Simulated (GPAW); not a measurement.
# honeycomb SnS monolayer: dipole along the normal against field, fitted and tested on a withheld row

System: honeycomb SnS monolayer, 1 S and 1 Sn in the cell. Cell as run: a = 3.750, b = 3.750, c = 19.460 Å, angles 90.0, 90.0, 120.0°, 2 atoms. From the study “Screening of a field by honeycomb SnS monolayer”.

Method: GPAW, PAW setups; layer in a repeated cell with vacuum, relaxation of atoms and in-plane cell; induced dipole against applied field (GPAW 26.7.0). Settings shared by all rows: cutoff 400 eV. The levels nearest the Fermi level on the mesh lie 2.33 eV apart, so the slab is gapped there: the smearing puts the Fermi level inside the gap, and from either face the ionisation energy is the work function plus 1.2 eV. Both are Kohn-Sham levels on the mesh, and semilocal gaps are too small, so the affinity tends to come out too large and the ionisation energy too small. The relaxation of atoms and cell ran in a fully periodic cell without the dipole layer, so the atoms of this polar layer felt a small spurious field. The layer's cell and atoms come from the relaxation; spin-orbit coupling and temperature are left out.

Results; the value marked ? is withheld:

| field (V/Å) | dipole along the normal (e·Å) |
| --- | --- |
| -0.2 | 0.0225 |
| -0.1 | 0.0494 |
| -0.05 | 0.0628 |
| 0 | 0.0761 |
| 0.05 | 0.0895 |
| 0.1 | ? |
| 0.2 | 0.1294 |
| 0.3 | 0.1560 |

**Question.** What dipole along the normal should the row at field = 0.1 V/Å hold? Fit a suitable law to the other rows.

**Law.** In a weak field the induced dipole is proportional to the field, so the points should lie on a straight line whose intercept is the permanent dipole. In symbols, p = c0 + c1 F, with dipole along the normal in e·Å.

**Fit.** Least squares on 7 rows: the means are 0.0285714 for F and 0.0836714 for the value; the sums about the means are Sxx = 0.179286 and Sxy = 0.0478407. So c1 = Sxy/Sxx = 0.266841 and c0 = 0.0836714 − c1 × 0.0285714 = 0.076047.

| field (V/Å) | computed | fit | computed − fit |
| --- | --- | --- | --- |
| -0.2 | 0.0225 | 0.02268 | -0.00018 |
| -0.1 | 0.0494 | 0.04936 | 0.00004 |
| -0.05 | 0.0628 | 0.06270 | 0.00010 |
| 0 | 0.0761 | 0.07605 | 0.00005 |
| 0.05 | 0.0895 | 0.08939 | 0.00011 |
| 0.2 | 0.1294 | 0.12942 | -0.00002 |
| 0.3 | 0.1560 | 0.15610 | -0.00010 |

The slope, 0.267 e Å²/V, is the response of the cell; times 14.40 eV Å it is a polarisability volume α of 3.84 Å³. Over the cell's area of 12.18 Å², 4πα/A = 3.96 Å, which in a slab model is d (1 − 1/ε).

**Prediction.** At field = 0.1 V/Å the law predicts 0.10273 e·Å. The computed value is 0.1028 e·Å, within one unit of its last digit of the prediction. The row lies between fitted rows, so this is an interpolation. The miss is of the size of the rounding of the printed values.

Measured cost of this study's runs, whether or not they are used above (GPAW, whole script, PBE, SnS, 2 atoms, k-mesh 9×9, cutoff 400 eV): 8 runs, 13 to 39 s each, on 1 thread of Intel Xeon Platinum 8488C (Sapphire Rapids), shared host.

[Hosts, paths, dates, database ids (printed as entryN), source tags and the programs' standing remarks are cut or masked in the printed files.]
